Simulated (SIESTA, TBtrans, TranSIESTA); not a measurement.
# Transport through 1 layer of Au in Al(111), on the host's in-plane sites, first of a series, part 2 of 4

Aim: the trend of the conductance over a series that starts from 1 layer of Au in Al(111), on the host's in-plane sites. The current runs along the third cell vector; the first and last atoms are layers of the leads.

SIESTA 5.4.2, TranSIESTA 5.4.2 and TBtrans 5.4.2; LDA, numerical atomic orbitals (DZP), PseudoDojo norm-conserving files converted to PSML; Green functions with half-infinite leads (the session's first sound run).

So far. Step 2 (Bulk run of the lead): SIESTA lists orbital radii in bohr. The longest on the lead's atoms, 7.95 bohr, is 4.21 Å, so two such orbitals overlap up to 8.42 Å; the nearest atoms of layers two apart are 9.47 Å apart. The projectors of the pseudopotentials let the Hamiltonian reach a little farther than the overlap. Step 3 (Self-consistent junction, 0 V, 15 atoms, case layers 1): The open region is not held to a fixed charge; it ends 0.0011 electron over neutrality, which is small.

### 4. Transmission at zero bias, 15 atoms, case layers 1

This step: LDA, numerical atomic orbitals (DZP), PseudoDojo norm-conserving files converted to PSML; open system by non-equilibrium Green functions (TBtrans 5.4.2).

With the Hamiltonian fixed, the transmission follows on an energy grid along the real axis; no further self-consistency is needed.

Contents of TBT.fdf:

```
TS.Voltage 0 eV
%block TBT.k
  18 0 0 0.0
  0 18 0 0.0
  0 0 1 0.0
%endblock TBT.k
%block TBT.Contour.line
  from -1.02 eV to 1.02 eV
  delta 0.04 eV
  method mid-rule
%endblock TBT.Contour.line
TBT.T.Bulk true
TBT.DOS.Gf true
TBT.T.Eig 0
TBT.Elecs.Eta 0.0001 eV
%include DEV.fdf
```

On the command line:

```bash
OMP_NUM_THREADS=1 mpirun -n 4 tbtrans TBT.fdf > s0.tbt0.out
```

Log:

```text
[set-up: chosen lines alone; mixer, timer, moment and ruler lines and repeats of a warning are left out throughout]
                           *  WELCOME TO TBtrans  *
reinit: Reading from file TBT.fdf
reinit: System Label: DEV
tbt: Number of transport k-points = 164
tbt: Electronic temperature (reference)             =  300.0000 K
tbt: No applied bias
tbt:           >> Electrodes <<
tbt: >> Left
tbt:   Chemical shift                               =    0.000000 eV
tbt:   Electronic temperature                       =  300.000000 K
tbt:   Electrode self-energy imaginary Eta          =  0.1000E-03 eV
tbt: >> Right
tbt:   Chemical shift                               =    0.000000 eV
tbt:   Electronic temperature                       =  300.000000 K
tbt:   Electrode self-energy imaginary Eta          =  0.1000E-03 eV
ts:              >> TBtrans contour <<
 Left principal cell is extending out with 384 elements:
    Atom 3 connects with atom 1
    Orbital 37 connects with orbital 11
    Hamiltonian value: |H(37,6368)|@R=2 =  0.647E-07 eV
    Overlap          :  S(37,6368)|@R=2 =   0.00
 Right principal cell is extending out with 384 elements:
    Atom 1 connects with atom 3
    Orbital 11 connects with orbital 37
    Hamiltonian value: |H(11,9826)|@R=-2 =  0.647E-07 eV
    Overlap          :  S(11,9826)|@R=-2 =   0.00
Region (9): [A]-device
  [ 4 -- 12 ]
  [ 1 -- 3 ]
  [ 4 -- 6 ]
  [ 13 -- 15 ]
  [ 9 -- 12 ]
Region (3): [TRI] device region
tbt: [memory] sum of electrode and sparse: 10.405 MB
tbt: Estimated file size of DEV.TBT.nc: 6.519 MB
[...]
Currents (ensure entire Fermi function window):
Left -> Right, V [V] / I [A]:  0.00000     V /  0.00000     A
Left -> Right, V [V] / P [W]:  0.00000     V /  0.00000     W
```

The job ended after 23 s (4 MPI ranks of Arm Neoverse V2, shared host; peak memory 0.2 GiB).

Numbers from this step:

```yaml
transmission_at_the_fermi_level: 0.8520
open_channels_of_the_lead: 1.336
conductance: 0.8506 G₀
conductance_per_area: 9.33e14 S/m²
```

One spin. The transmission by energy, zero at the Fermi level:

| energy (eV) | transmission |
| --- | --- |
| -1.000 | 0.891 |
| -0.920 | 0.902 |
| -0.880 | 0.911 |
| -0.800 | 0.921 |
| -0.720 | 0.909 |
| -0.640 | 0.909 |
| -0.600 | 0.909 |
| -0.520 | 0.913 |
| -0.440 | 0.892 |
| -0.360 | 0.861 |
| -0.320 | 0.872 |
| -0.240 | 0.830 |
| -0.160 | 0.840 |
| -0.120 | 0.852 |
| -0.080 | 0.874 |
| -0.040 | 0.862 |
| 0.000 | 0.852 |
| 0.040 | 0.831 |
| 0.120 | 0.855 |
| 0.160 | 0.884 |
| 0.240 | 0.887 |
| 0.320 | 0.891 |
| 0.360 | 0.889 |
| 0.440 | 0.904 |
| 0.520 | 0.917 |
| 0.600 | 0.957 |
| 0.640 | 0.941 |
| 0.720 | 0.908 |
| 0.800 | 0.929 |
| 0.880 | 0.924 |
| 0.920 | 0.917 |
| 1.000 | 0.913 |

At the mean Fermi level; k in fractions of b1, b2. Transmission by k, the first 40 of 164 rows:

| k1 | k2 | weight | t |
| --- | --- | --- | --- |
| -0.4444 | 4.23e-17 | 0.006173 | 0.9679 |
| -0.3889 | 6.64e-17 | 0.006173 | 0.9971 |
| -0.3333 | 4.05e-17 | 0.006173 | 0.9796 |
| -0.2778 | 2.93e-17 | 0.006173 | 0.9969 |
| -0.2222 | 2.11e-17 | 0.006173 | 0.9997 |
| -0.1667 | 2.03e-17 | 0.006173 | 0.9824 |
| -0.1111 | 1.06e-17 | 0.006173 | 0.9384 |
| -0.05556 | 5.28e-18 | 0.006173 | 0.8914 |
| 0 | 0 | 0.003086 | 0.8732 |
| 0.5 | -4.75e-17 | 0.003086 | 0.9128 |
| -0.4444 | 0.05556 | 0.006173 | 0.8668 |
| -0.3889 | 0.05556 | 0.006173 | 0.9818 |
| -0.3333 | 0.05556 | 0.006173 | 0.9991 |
| -0.2778 | 0.05556 | 0.006173 | 0.9965 |
| -0.2222 | 0.05556 | 0.006173 | 0.9981 |
| -0.1667 | 0.05556 | 0.006173 | 0.9967 |
| -0.1111 | 0.05556 | 0.006173 | 0.9694 |
| -0.05556 | 0.05556 | 0.006173 | 0.9248 |
| 0 | 0.05556 | 0.006173 | 0.8914 |
| 0.05556 | 0.05556 | 0.006173 | 0.8914 |
| 0.1111 | 0.05556 | 0.006173 | 0.9248 |
| 0.1667 | 0.05556 | 0.006173 | 0.9694 |
| 0.2222 | 0.05556 | 0.006173 | 0.9967 |
| 0.2778 | 0.05556 | 0.006173 | 0.9981 |
| 0.3333 | 0.05556 | 0.006173 | 0.9963 |
| 0.3889 | 0.05556 | 0.006173 | 0.9991 |
| 0.4444 | 0.05556 | 0.006173 | 0.9818 |
| 0.5 | 0.05556 | 0.006173 | 0.8668 |
| -0.4444 | 0.1111 | 0.006173 | 1.096 |
| -0.3889 | 0.1111 | 0.006173 | 0.2475 |
| -0.3333 | 0.1111 | 0.006173 | 0.9989 |
| -0.2778 | 0.1111 | 0.006173 | 0.9731 |
| -0.2222 | 0.1111 | 0.006173 | 0.9909 |
| -0.1667 | 0.1111 | 0.006173 | 0.9989 |
| -0.1111 | 0.1111 | 0.006173 | 0.9948 |
| -0.05556 | 0.1111 | 0.006173 | 0.9694 |
| 0 | 0.1111 | 0.006173 | 0.9384 |
| 0.05556 | 0.1111 | 0.006173 | 0.9248 |
| 0.1111 | 0.1111 | 0.006173 | 0.9384 |
| 0.1667 | 0.1111 | 0.006173 | 0.9694 |

Mulliken DOS an atom, one spin over height of the atomic layer and energy from the Fermi level.

Values in states/eV, 22 rows by 9 columns, each cell a mean:
```
0.232 0.236 0.211 0.124 0.211 0.233 0.244 0.251 0.233
0.232 0.226 0.203 0.124 0.203 0.223 0.247 0.273 0.261
0.195 0.205 0.198 0.124 0.198 0.202 0.203 0.202 0.187
0.188 0.204 0.203 0.131 0.203 0.201 0.196 0.192 0.176
0.192 0.212 0.214 0.137 0.214 0.209 0.201 0.197 0.178
0.190 0.209 0.206 0.133 0.206 0.206 0.200 0.199 0.180
0.189 0.209 0.203 0.134 0.203 0.206 0.201 0.206 0.190
0.187 0.209 0.204 0.133 0.204 0.206 0.199 0.203 0.189
0.187 0.207 0.201 0.130 0.201 0.204 0.199 0.200 0.189
0.184 0.205 0.196 0.127 0.196 0.203 0.198 0.198 0.186
0.179 0.200 0.188 0.120 0.188 0.198 0.194 0.196 0.177
0.195 0.212 0.191 0.123 0.191 0.209 0.215 0.218 0.198
0.188 0.208 0.183 0.124 0.183 0.205 0.208 0.217 0.201
0.177 0.201 0.177 0.127 0.177 0.198 0.193 0.184 0.165
0.201 0.212 0.179 0.134 0.179 0.210 0.222 0.208 0.181
0.203 0.208 0.177 0.132 0.177 0.205 0.230 0.237 0.216
0.182 0.198 0.186 0.144 0.185 0.196 0.208 0.208 0.166
0.178 0.190 0.182 0.144 0.182 0.189 0.205 0.217 0.176
0.173 0.185 0.182 0.149 0.183 0.183 0.200 0.215 0.189
0.149 0.175 0.181 0.156 0.181 0.173 0.172 0.178 0.155
0.142 0.173 0.181 0.162 0.181 0.171 0.163 0.168 0.147
0.138 0.174 0.179 0.163 0.179 0.172 0.160 0.167 0.140
```
Columns: height of the atomic layer (Å) from 8.16 to 27.1; rows upwards: energy from the Fermi level (eV) from -1 to 1.

One spin. The open channels of the lead by energy, zero at the Fermi level:

| energy (eV) | open channels of the lead |
| --- | --- |
| -1.000 | 1.23 |
| -0.920 | 1.21 |
| -0.880 | 1.21 |
| -0.800 | 1.24 |
| -0.720 | 1.28 |
| -0.640 | 1.28 |
| -0.600 | 1.24 |
| -0.520 | 1.26 |
| -0.440 | 1.28 |
| -0.360 | 1.32 |
| -0.320 | 1.35 |
| -0.240 | 1.32 |
| -0.160 | 1.34 |
| -0.120 | 1.34 |
| -0.040 | 1.37 |
| 0.000 | 1.34 |
| 0.040 | 1.30 |
| 0.120 | 1.37 |
| 0.160 | 1.43 |
| 0.240 | 1.45 |
| 0.320 | 1.45 |
| 0.360 | 1.48 |
| 0.440 | 1.48 |
| 0.520 | 1.48 |
| 0.600 | 1.48 |
| 0.640 | 1.48 |
| 0.720 | 1.48 |
| 0.800 | 1.52 |
| 0.880 | 1.60 |
| 0.920 | 1.60 |
| 1.000 | 1.54 |

One spin; device region. Density of states, device against energy, zero at the Fermi level; read off at these points:

| energy (eV) | density of states, device (states/eV) |
| --- | --- |
| -1.000 | 1.46 |
| -0.920 | 1.50 |
| -0.800 | 1.50 |
| -0.720 | 1.66 |
| -0.600 | 1.66 |
| -0.520 | 1.66 |
| -0.440 | 1.76 |
| -0.400 | 1.82 |
| -0.320 | 1.71 |
| -0.240 | 1.58 |
| -0.160 | 1.62 |
| -0.120 | 1.81 |
| -0.040 | 1.74 |
| 0.000 | 1.68 |
| 0.040 | 1.62 |
| 0.160 | 1.74 |
| 0.240 | 1.71 |
| 0.320 | 1.74 |
| 0.440 | 1.73 |
| 0.520 | 1.72 |
| 0.560 | 1.77 |
| 0.600 | 1.77 |
| 0.720 | 1.69 |
| 0.800 | 1.70 |
| 0.920 | 2.05 |
| 1.000 | 1.94 |

The conductance is 0.851 G0. By hand: With G0 = 2e²/h = 77.48 µS, G = 0.851 × 77.48 µS = 65.9 µS, a resistance of 15.2 kΩ a cell. Per area that is a resistance of 0.00107 Ω µm², or 0.393 fΩ m² once the contact resistance of the lead's 1.343 channels (thermal mean) is taken off.

### 5. Self-consistent junction, 0 V, 15 atoms, case layers 2

This step: LDA, numerical atomic orbitals (DZP), PseudoDojo norm-conserving files converted to PSML; open system by non-equilibrium Green functions (TranSIESTA 5.4.2).

System of this step: 2 layers of Au in Al(111), on the host's in-plane sites. The cell holds 15 atoms: 13 Al and 2 Au. Its edges and angles: a = 2.857 Å, b = 2.857 Å, c = 35.452 Å, α = 90.0°, β = 90.0°, γ = 60.0°. Regions: left electrode layer, 3 atoms (3 Al); scattering region, 9 atoms (7 Al and 2 Au); right electrode layer, 3 atoms (3 Al). The structure's axis is c.

Changed here: layers 2.

Contents of DEV.fdf:

```
SystemLabel DEV
NumberOfAtoms 15
NumberOfSpecies 2
%block ChemicalSpeciesLabel
  1 13 Al
  2 79 Au
%endblock ChemicalSpeciesLabel
LatticeConstant 1.0 Ang
%block LatticeVectors
  2.856711 0.000000 0.000000
  1.428356 2.473985 0.000000
  0.000000 0.000000 35.452406
%endblock LatticeVectors
AtomicCoordinatesFormat Ang
%block AtomicCoordinatesAndAtomicSpecies
  0.000000 0.000000 1.166248 1
  1.428356 0.824662 3.498743 1
  2.856711 1.649323 5.831238 1
  0.000000 0.000000 8.163733 1
  1.428356 0.824662 10.496228 1
  2.856711 1.649323 12.828723 1
  0.000000 0.000000 15.277463 2
  1.428356 0.824662 17.842448 2
  2.856711 1.649323 20.291188 1
  0.000000 0.000000 22.623683 1
  1.428356 0.824662 24.956178 1
  2.856711 1.649323 27.288673 1
  0.000000 0.000000 29.621168 1
  1.428356 0.824662 31.953663 1
  2.856711 1.649323 34.286158 1
%endblock AtomicCoordinatesAndAtomicSpecies
XC.Functional LDA
XC.Authors PW92
PAO.BasisSize DZP
PAO.EnergyShift 0.01 Ry
PAO.SplitNorm 0.15
Mesh.Cutoff 300 Ry
ElectronicTemperature 300 K
Spin non-polarized
MaxSCFIterations 200
SCF.MustConverge true
SCF.DM.Tolerance 0.002
SCF.H.Tolerance 0.03 eV
TS.SCF.DM.Tolerance 0.0001
TS.SCF.H.Tolerance 2.205e-04 Ry
SCF.Mixer.Method Pulay
SCF.Mixer.Weight 0.05
SCF.Mixer.History 10
WriteMullikenPop 1
%block kgrid.MonkhorstPack
  10 0 0 0.0
  0 10 0 0.0
  0 0 2 0.0
%endblock kgrid.MonkhorstPack
%block TS.Elecs
  Left
  Right
%endblock TS.Elecs
%block TS.Elec.Left
  HS ELEC.TSHS
  DM-init bulk
  chemical-potential Left
  semi-inf-direction -A3
  electrode-position 1
  bulk true
  Eta 0.0001 eV
  Out-of-core true
  tbt.Out-of-core false
%endblock TS.Elec.Left
%block TS.Elec.Right
  HS ELEC.TSHS
  DM-init bulk
  chemical-potential Right
  semi-inf-direction +A3
  electrode-position end -1
  bulk true
  Eta 0.0001 eV
  Out-of-core true
  tbt.Out-of-core false
%endblock TS.Elec.Right
%block TS.ChemPots
  Left
  Right
%endblock TS.ChemPots
%block TS.ChemPot.Left
  mu V/2
  contour.eq
    begin
      C-Left
      T-Left
    end
%endblock TS.ChemPot.Left
%block TS.Contour.C-Left
  part circle
  from -130.0 eV + V/2 to -10 kT + V/2
  points 40
  method g-legendre
%endblock TS.Contour.C-Left
%block TS.Contour.T-Left
  part tail
  from prev to inf
  points 10
  method g-fermi
%endblock TS.Contour.T-Left
%block TS.ChemPot.Right
  mu -V/2
  contour.eq
    begin
      C-Right
      T-Right
    end
%endblock TS.ChemPot.Right
%block TS.Contour.C-Right
  part circle
  from -130.0 eV - V/2 to -10 kT - V/2
  points 40
  method g-legendre
%endblock TS.Contour.C-Right
%block TS.Contour.T-Right
  part tail
  from prev to inf
  points 10
  method g-fermi
%endblock TS.Contour.T-Right
TS.Elecs.Neglect.Principal true
TS.Contours.Eq.Pole 2.5 eV
%block TS.Contours.nEq
  neq
%endblock TS.Contours.nEq
%block TS.Contour.nEq.neq
  part line
  from -|V|/2 - 5 kT to |V|/2 + 5 kT
  delta 0.02 eV
  method mid-rule
%endblock TS.Contour.nEq.neq
Diag.ParallelOverK true
SaveElectrostaticPotential true
DM.UseSaveDM true
SolutionMethod transiesta
TS.Voltage 0 eV
TS.SCF.dQ.Converge false
TS.Contours.nEq.Eta 0.005 eV
```

On the command line:

```bash
OMP_NUM_THREADS=1 mpirun -n 4 siesta DEV.fdf > s1.scf0.out
```

Log:

```text
[...]
initatomlists: Number of atoms, orbitals, and projectors:     15   207   284
siesta: k-grid: Number of k-points = 116
ts: Voltage                                         =    0.0000 Volts
Attempting to read DM, EDM from TSDE file... Failed...
Attempting to read DM from file... Failed...
InitMesh: MESH = 30 x 30 x 384 = 345600
[...]
iscf     Eharris(eV)        E_KS(eV)     FreeEng(eV)     dDmax    Ef(eV) dHmax(eV)
[...]
ts-scf:   28    -9063.386487    -9063.386545    -9063.386545  0.000025 -5.015962  0.009359
[...]
ts-scf:   30    -9063.385694    -9063.386188    -9063.386188  0.000249 -5.015962  0.001589
ts-q:    58.074     8.038     0.941     8.038     0.947 -0.366E-03
ts-scf:   31    -9063.385547    -9063.385879    -9063.385879  0.000013 -5.015962  0.001197
[...]
SCF Convergence by DM+H criterion
max |DM_out - DM_in|         :     0.0000132157
max |H_out - H_in|      (eV) :     0.0011966611
     Q(TS) - Q(dev)          :    -0.0003663873
SCF cycle converged after 31 iterations
Total charge                  [Q]  :     76.99963
Excess charge                [dQ]  : -3.66387E-04
siesta:         Total =   -8862.885704
siesta:         Fermi =      -5.015962
Job completed
```

It took 3.7 min on 4 MPI ranks; peak memory 1.2 GiB.

The open region is not held to a fixed charge; it ends 3.7e-4 electron under neutrality, which is small.

### 6. Transmission at zero bias, 15 atoms, case layers 2

This step: LDA, numerical atomic orbitals (DZP), PseudoDojo norm-conserving files converted to PSML; open system by non-equilibrium Green functions (TBtrans 5.4.2).

TBT.fdf is that of step 4.

On the command line:

```bash
OMP_NUM_THREADS=1 mpirun -n 4 tbtrans TBT.fdf > s1.tbt0.out
```

Log:

```text
[set-up: chosen lines alone; mixer, timer, moment and ruler lines and repeats of a warning are left out throughout]
                           *  WELCOME TO TBtrans  *
reinit: Reading from file TBT.fdf
reinit: System Label: DEV
tbt: Number of transport k-points = 164
tbt: Electronic temperature (reference)             =  300.0000 K
tbt: No applied bias
tbt:           >> Electrodes <<
tbt: >> Left
tbt:   Chemical shift                               =    0.000000 eV
tbt:   Electronic temperature                       =  300.000000 K
[...]
Overlap          :  S(37,6368)|@R=2 =   0.00
 Right principal cell is extending out with 384 elements:
    Atom 1 connects with atom 3
    Orbital 11 connects with orbital 37
    Hamiltonian value: |H(11,9826)|@R=-2 =  0.647E-07 eV
    Overlap          :  S(11,9826)|@R=-2 =   0.00
Region (9): [A]-device
  [ 4 -- 12 ]
  [ 1 -- 3 ]
  [ 4 -- 6 ]
  [ 13 -- 15 ]
  [ 9 -- 12 ]
Region (4): [TRI] device region
tbt: [memory] sum of electrode and sparse: 9.896 MB
tbt: Estimated file size of DEV.TBT.nc: 6.711 MB
[...]
Currents (ensure entire Fermi function window):
Left -> Right, V [V] / I [A]:  0.00000     V /  0.00000     A
Left -> Right, V [V] / P [W]:  0.00000     V /  0.00000     W
```

Wall time 24 s (4 MPI ranks); peak memory 0.2 GiB.

One spin. Transmission against energy, zero at the Fermi level:

energy (eV), transmission and a bar from the least value:
```
   -1.000      0.671 ##
   -0.920      0.672 ##
   -0.880      0.675 ###
   -0.800      0.681 ###
   -0.760      0.685 ####
   -0.720      0.674 ##
   -0.640      0.682 ####
   -0.600      0.659 
   -0.520      0.677 ###
   -0.440      0.695 ######
   -0.360      0.721 ##########
   -0.320      0.733 ############
   -0.240      0.762 ################
   -0.200      0.763 ################
   -0.160      0.745 #############
   -0.120      0.738 ############
   -0.040      0.748 ##############
    0.000      0.742 #############
    0.040      0.747 ##############
    0.120      0.745 #############
    0.160      0.754 ###############
    0.240      0.766 #################
    0.320      0.777 ##################
    0.360      0.790 ####################
    0.400      0.806 #######################
    0.440      0.781 ###################
    0.520      0.787 ####################
    0.600      0.801 ######################
    0.640      0.815 ########################
    0.720      0.845 #############################
    0.800      0.843 ############################
    0.880      0.853 ##############################
    0.920      0.846 #############################
    1.000      0.845 #############################
```

The conductance is 0.745 G0, 12 % under that of the case layers 1. Per area that is a resistance of 0.00122 Ω µm², or 0.545 fΩ m² once the contact resistance of the lead's 1.343 channels (thermal mean) is taken off.

### 7. Self-consistent junction, 0 V, 15 atoms, case layers 3

This step: LDA, numerical atomic orbitals (DZP), PseudoDojo norm-conserving files converted to PSML; open system by non-equilibrium Green functions (TranSIESTA 5.4.2).

System of this step: 3 layers of Au in Al(111), on the host's in-plane sites. The cell holds 15 atoms: 12 Al and 3 Au. Its edges and angles: a = 2.857 Å, b = 2.857 Å, c = 35.685 Å, α = 90.0°, β = 90.0°, γ = 60.0°. Regions: left electrode layer, 3 atoms (3 Al); scattering region, 9 atoms (6 Al and 3 Au); right electrode layer, 3 atoms (3 Al). The structure's axis is c.

Changed here: layers 3.

Edit DEV.fdf of step 5 so:

```diff
@@ -11,3 +11,3 @@
   1.428356 2.473985 0.000000
-  0.000000 0.000000 35.452406
+  0.000000 0.000000 35.684896
 %endblock LatticeVectors
@@ -23,9 +23,9 @@
   1.428356 0.824662 17.842448 2
-  2.856711 1.649323 20.291188 1
-  0.000000 0.000000 22.623683 1
-  1.428356 0.824662 24.956178 1
-  2.856711 1.649323 27.288673 1
-  0.000000 0.000000 29.621168 1
-  1.428356 0.824662 31.953663 1
-  2.856711 1.649323 34.286158 1
+  2.856711 1.649323 20.407433 2
+  0.000000 0.000000 22.856173 1
+  1.428356 0.824662 25.188668 1
+  2.856711 1.649323 27.521163 1
+  0.000000 0.000000 29.853658 1
+  1.428356 0.824662 32.186153 1
+  2.856711 1.649323 34.518648 1
 %endblock AtomicCoordinatesAndAtomicSpecies
```

On the command line:

```bash
OMP_NUM_THREADS=1 mpirun -n 4 siesta DEV.fdf > s2.scf0.out
```

Log:

```text
[...]
initatomlists: Number of atoms, orbitals, and projectors:     15   213   291
siesta: k-grid: Number of k-points = 116
ts: Voltage                                         =    0.0000 Volts
Attempting to read DM, EDM from TSDE file... Failed...
Attempting to read DM from file... Failed...
InitMesh: MESH = 30 x 30 x 384 = 345600
[...]
iscf     Eharris(eV)        E_KS(eV)     FreeEng(eV)     dDmax    Ef(eV) dHmax(eV)
[...]
ts-scf:   51   -13012.991257   -13012.990911   -13012.990911  0.000168 -4.993197  0.015539
[...]
ts-scf:   53   -13012.992235   -13012.992570   -13012.992570  0.000072 -4.993197  0.003921
ts-q:    74.081     8.038     0.941     8.038     0.941  0.203E-02
ts-scf:   54   -13012.990561   -13012.991599   -13012.991599  0.000061 -4.993197  0.000645
[...]
SCF Convergence by DM+H criterion
max |DM_out - DM_in|         :     0.0000612712
max |H_out - H_in|      (eV) :     0.0006445198
     Q(TS) - Q(dev)          :     0.0020319759
SCF cycle converged after 54 iterations
Total charge                  [Q]  :     93.00203
Excess charge                [dQ]  :  2.03198E-03
siesta:         Total =  -12812.491424
siesta:         Fermi =      -4.993197
Job completed
```

The job ended after 4.9 min (4 MPI ranks; peak memory 1.2 GiB).

The open region is not held to a fixed charge; it ends 0.0020 electron over neutrality, which is small.

(Part 2 of 4 ends here.)

[Logs are printed without paths, hosts, clocks, repeated set-up lines and the standing remarks that a program may print on its own settings, such as how far it seeks lower states.]

[Hosts, paths, dates, database ids (printed as entryN), source tags and the programs' standing remarks are cut or masked in the printed files.]

[The hand estimate by Mott's formula is printed only where it lies within 25 % of the full integral.]
